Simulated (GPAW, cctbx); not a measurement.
# BaAgS2: deformation density and structure factors from DFT

Question: by how much does bonding change the X-ray structure factors of BaAgS2, how firmly does DFT give the change, and what does a routine refinement make of it?

The cell comes from substitution in a known structure type and wasn't matched to any measured phase. All numbers below are calculated.

## 1. Relax the structure

The density hangs on the geometry, so cell and atoms are relaxed first, with the symmetry held. The cutoff is set higher than for the density because stress converges slowly with plane waves.

Settings: GPAW 26.7.0, PBE, 570 eV, 4×3×4 k-points (along the axes of the calculation cell), Fermi–Dirac width 0.05 eV, BFGS to 0.03 eV/Å.

```text
cell
1.0
     4.404000000    0.000000000    0.000000000
     0.000000000    0.000000000   -4.823000000
    -2.202000000    9.937500000    0.000000000
Ba Ag S
2 2 4
Direct
0.334100000 0.250000000 0.668200000
0.665900000 0.750000000 0.331800000
0.061500000 0.250000000 0.123000000
0.938500000 0.750000000 0.877000000
0.942900000 0.250000000 0.885800000
0.182600000 0.250000000 0.365200000
0.057100000 0.750000000 0.114200000
0.817400000 0.750000000 0.634800000
```

```console
$ OMP_NUM_THREADS=1 mpirun -n 4 gpaw python run.py > gpaw.log
```

```text
BFGS:    0      -33.839216        1.314665
BFGS:    1      -33.900458        1.211589
BFGS:    2      -34.162945        0.591058
BFGS:    3      -34.204200        0.564349
...
BFGS:   17      -34.291523        0.035204
BFGS:   18      -34.291774        0.037836
BFGS:   19      -34.291999        0.024923
cell  4.4306 4.9390 10.6389  90.00 102.02 90.00
volume 227.707 A^3, largest force 0.024 eV/A, largest stress 0.10 GPa
```

After 19 steps the volume has changed by +7.9 % and the energy by -0.453 eV; the largest stress left is 0.10 GPa. It took 12 min on 4 cores of Intel(R) Xeon(R) Platinum 8375C CPU @ 2.90GHz (Ice Lake) (shared host), peak memory 2.1 GiB.

Relaxed structure: Cmcm (no. 63), a = 4.4306 Å, b = 20.8115 Å, c = 4.9390 Å, α = 90.00°, β = 90.00°, γ = 90.00°.

```csv
atom,mult.,x,y,z
Ba1,4,1/2,0.8345,3/4
Ag1,4,1/2,0.5664,3/4
S1,4,0,0.9489,3/4
S2,4,1/2,0.6832,3/4
```

## 2. The all-electron density

X-rays see the whole electron density, so the PAW density is rebuilt with its core regions. Subtracting spherical free atoms from the same code cancels the cores and leaves the deformation density Δρ, the part due to bonding.

Settings: PBE, 450 eV, 5×4×5 k-points (along the axes of the calculation cell), Fermi–Dirac width 0.05 eV; primitive cell of 8 atoms.

```console
$ OMP_NUM_THREADS=1 mpirun -n 4 gpaw python run.py > gpaw.log
```

```text
|iter:   1|       0s |  -37.683669 | -0.04 |       |
|iter:   2|       4s |  -36.659949 | -1.44 | -1.12 |
|iter:   3|       8s |  -34.577356 | -0.83 | -1.20 |
...
|iter:   9|      34s |  -34.319938c| -6.37 | -3.67 |
|iter:  10|      38s |  -34.319940c| -7.36 | -4.17c|
|iter:  11|      40s |  -34.319940c| -7.51c| -4.71c|
```

```text
gpts.py:43: UserWarning: Initial realspace grid (24,25,54) inconsistent with symmetries.
gpts.py:43: UserWarning: Initial realspace grid (24,25,54) inconsistent with symmetries.
gpts.py:43: UserWarning: Initial realspace grid (24,25,54) inconsistent with symmetries.
gpts.py:43: UserWarning: Initial realspace grid (24,25,54) inconsistent with symmetries.
gpts.py:70: UserWarning: Using symmetrized grid: (54,25,54).
gpts.py:70: UserWarning: Using symmetrized grid: (54,25,54).
gpts.py:70: UserWarning: Using symmetrized grid: (54,25,54).
gpts.py:70: UserWarning: Using symmetrized grid: (54,25,54).
grid (108, 50, 108)  electrons 270.000  moved by bonding 1.841 e
deformation density beyond 0.5 A of the nuclei: max 0.111, min -0.339 e/A^3
atom        x       y       z   Voronoi charge  moment
Ba1    0.3345  0.2500  0.6690      0.206       0.00
Ba2    0.6655  0.7500  0.3310      0.206       0.00
Ag3    0.0664  0.2500  0.1327      0.346       0.00
Ag4    0.9336  0.7500  0.8673      0.346       0.00
S 5    0.9489  0.2500  0.8978     -0.258       0.00
S 6    0.1832  0.2500  0.3663     -0.293       0.00
S 7    0.0511  0.7500  0.1022     -0.258       0.00
S 8    0.8168  0.7500  0.6337     -0.293       0.00
mean inner potential of superposed free atoms 15.134 V
total magnetic moment 0.000 muB
```

Deformation density in a plane through the shortest contact of the Ag atom at the origin, in 0.01 e/Å³ (clipped at ±99); x from -1.6 to 4.0 Å, y from 2.4 down to -2.4 Å:

```text
  5  10   3   .   .  -5   0   0  -2  -2  -2  -2  -2  -2  -2  -2
  3   5  -4  -9  -5  -1   0   0  -1  -2  -2  -2  -2  -2  -2  -2
  1   1  -1  -1   3   4   2   0  -1   0   0   1   0  -1  -1  -2
  0   0   1   3   4   3   1   0   1   2   3   4   3   1   0  -2
  1   1  -1  -6 -13 -10  -4   0   3   3   3   6   5   3   1  -1
  5   5  -7  -4   .   2 -11   0   6   0  -4   .   1   2   2   0
 10   7 -14 -31   .   . -28  -1   7  -3   .   .  -5   1   2   1
  5   5  -7  -4   .   2 -11   0   6   0  -4   .   1   2   2   0
  1   1  -1  -6 -13 -10  -4   0   3   3   3   6   5   3   1  -1
  0   0   1   3   4   3   1   0   1   2   3   4   3   1   0  -2
  1   1  -1  -1   3   4   2   0  -1   0   0   1   0  -1  -1  -2
  3   5  -4  -9  -5  -1   0   0  -1  -2  -2  -2  -2  -2  -2  -2
  5  10   3   .   .  -5   0   0  -2  -2  -2  -2  -2  -2  -2  -2
```

Atoms in or within 0.15 Å of the plane: Ag (0.0, 0.0), S (2.4, 0.0) Å. Dots mark points within about 0.45 Å of a nucleus; large values next to them are atomic features.

S gains most (-0.28 e) and Ag loses most (+0.35 e), in averages over each element's sites; S is the most electronegative element, but the order of the others doesn't follow electronegativity. Such charges fall far short of formal ones, since overlapping free atoms already put density on their neighbours. Along the shortest contact from the Ag atom at the map's origin, Ag–S at 2.43 Å, Δρ is +0.06 e/Å³ at the midpoint and highest, +0.07, 1.39 Å from Ag (points within 0.5 Å of a nucleus left out): a modest build-up. At the midpoints of other shortest contacts it is +0.01 (Ba–S, 3.15 Å) and 0.00 (S–S, 3.26 Å) e/Å³. Point values carry grid noise of about 0.01 e/Å³. The run needed 11 iterations, 60 s.

## 3. Structure factors

The Fourier components of Δρ, added to those of the free atoms, give the static X-ray structure factors; the Mott–Bethe relation turns them into the Fourier components V of the potential that fast electrons feel.

```text
static structure factors of the conventional cell: F in electrons, V (Mott-Bethe) in volts
   h  k  l      d  |F| table  |F| free   |F| DFT   change   |V| free  |V| DFT  change %
   0  2  0 10.4058    26.272    26.160    25.829   -0.331     0.531    0.170    -68.0
   0  4  0  5.2029   115.081   115.259   115.429    0.170     2.575    2.529     -1.8
   0  2  1  4.4619    39.367    39.630    40.143    0.513     1.484    1.381     -6.9
   1  1  0  4.3335   130.625   130.460   131.019    0.559     2.805    2.700     -3.8
   1  3  0  3.7340   228.482   228.546   227.997   -0.549     4.224    4.301      1.8
   0  4  1  3.5821   230.575   230.417   228.114   -2.303     2.884    3.182     10.3
   0  6  0  3.4686    83.231    83.463    84.734    1.271     2.325    2.171     -6.6
   1  1  1  3.2574   260.410   260.389   261.015    0.626     5.037    4.971     -1.3
   1  5  0  3.0336   126.857   126.695   126.147   -0.548     1.631    1.682      3.1
   1  3  1  2.9786   102.087   101.777   100.802   -0.975     0.843    0.930     10.3
   0  6  1  2.8385    85.854    85.670    85.347   -0.323     1.103    1.129      2.4
   0  8  0  2.6014   314.813   314.687   315.256    0.569     5.897    5.858     -0.7
   1  5  1  2.5849    92.740    93.144    93.890    0.746     2.512    2.462     -2.0
   0  0  2  2.4695   418.081   418.004   417.948   -0.056     7.488    7.491      0.0
```

The largest X-ray change is -2.30 e on 041, 1.0 % of |F|. For electrons V goes as (Z − F)/g², so a change of F counts against Z − F, which is small at low angle and wherever the atoms' terms cancel: |V| of 020 moves by -68.0 % (0.53 to 0.17 V) against -1.3 % in |F|. These compare absolute values; so weak a component may also change sign. The last three rows still change by up to 0.75 e; the table stops while the angles are still low. The tabulated Hartree–Fock atoms differ from the free DFT atoms by up to 0.40 e, so the choice of reference atom matters too.

## 4. How cheap can the run be?

Cutoff and k-mesh: one is changed at a time, to find what the result needs.

```csv
run,ΔF 041 (e),ΔF 060 (e),ΔF 131 (e),q(S) (e),moved (e),time
450 eV 5×4×5,-2.303,+1.271,-0.975,-0.275,1.841,60 s
250 eV 5×4×5,-2.311,+1.280,-0.995,-0.275,1.899,31 s
350 eV 5×4×5,-2.306,+1.273,-0.980,-0.276,1.851,55 s
750 eV 5×4×5,-2.303,+1.270,-0.975,-0.275,1.849,2.4 min
450 eV 2×2×2,-2.344,+1.162,-1.031,-0.280,1.899,25 s
450 eV 3×3×3,-2.317,+1.242,-1.005,-0.277,1.844,35 s
```

Within 0.05 e of the base on all three: 250 eV 5×4×5, 450 eV 3×3×3, 350 eV 5×4×5 and 750 eV 5×4×5; the cheapest takes 0.51 of the base's time. The largest error, 0.109 e, comes with 450 eV 2×2×2. Times are from shared hosts.

## 5. Refining ordinary atoms against data with bonding

Routine crystallography fits spherical atoms. To see the bias, intensities are simulated from tabulated atoms plus the DFT change ΔF, so that bonding alone can misfit (7584 reflections of the full sphere, merged to the counts below, to 0.5 Å, 1 % proportional noise plus counting noise, assumed isotropic U as listed, Δρ smeared by the mean U) and refined with cctbx over different ranges.

```csv
range,data,R1,GooF,U Ba1 (true 0.0035),U Ag1 (true 0.0037),U S1 (true 0.0054),U S2 (true 0.0054),largest shift (Å),"Δρ max, min (e/Å³)"
all data,1114,0.0047,0.99,0.0035,0.0037,0.0054,0.0054,0.0000,"0.33, -0.56"
"low resolution, d > 0.84",255,0.0041,1.12,0.0035,0.0036,0.0052,0.0054,0.0006,"0.21, -0.21"
"high order, d < 0.75",759,0.0052,0.93,0.0035,0.0037,0.0054,0.0054,0.0002,"0.33, -0.32"
"occupancies free, d > 0.7",429,0.0042,1.08,0.0035,0.0037,0.0054,0.0055,0.0004,"0.22, -0.25"
```

With all data GooF is 0.99, so at this noise the bonding hardly shows; the top residual peak, near noise level, lies 0.98 Å from S and 2.90 Å from Ba. No U is off by more than 3 s.u. at low resolution. With Ba1 held at 1 and the scale free, the other occupancies refine to Ag1 1.000(0.001), S1 1.001(0.002) and S2 1.000(0.002), within three s.u. of full.

## 6. Answer

Bonding moves 1.84 e in the primitive cell of BaAgS2 and changes the structure factors of the conventional cell in the table above by at most 2.30 e (041, 1.0 %), and among reflections above 2 % of the strongest by up to 1.5 % (060). The shortest bond, Ag–S, has Δρ = +0.06 e/Å³ at its midpoint. Within 0.05 e of the base on all three: 250 eV 5×4×5, 450 eV 3×3×3, 350 eV 5×4×5 and 750 eV 5×4×5; the cheapest takes 0.51 of the base's time. The largest error, 0.109 e, comes with 450 eV 2×2×2. With all data GooF is 0.99, so at this noise the bonding hardly shows. Limits: static density, frozen cores, no spin–orbit coupling.

[Outputs are excerpts: Python notices, other lines and further rows are left out; steps that failed or that the build refused (PBEsol, TPSS) are not shown.]

[Logs are printed without paths, hosts, clocks, repeated set-up lines and the standing remarks that a program may print on its own settings, such as how far it seeks lower states.]
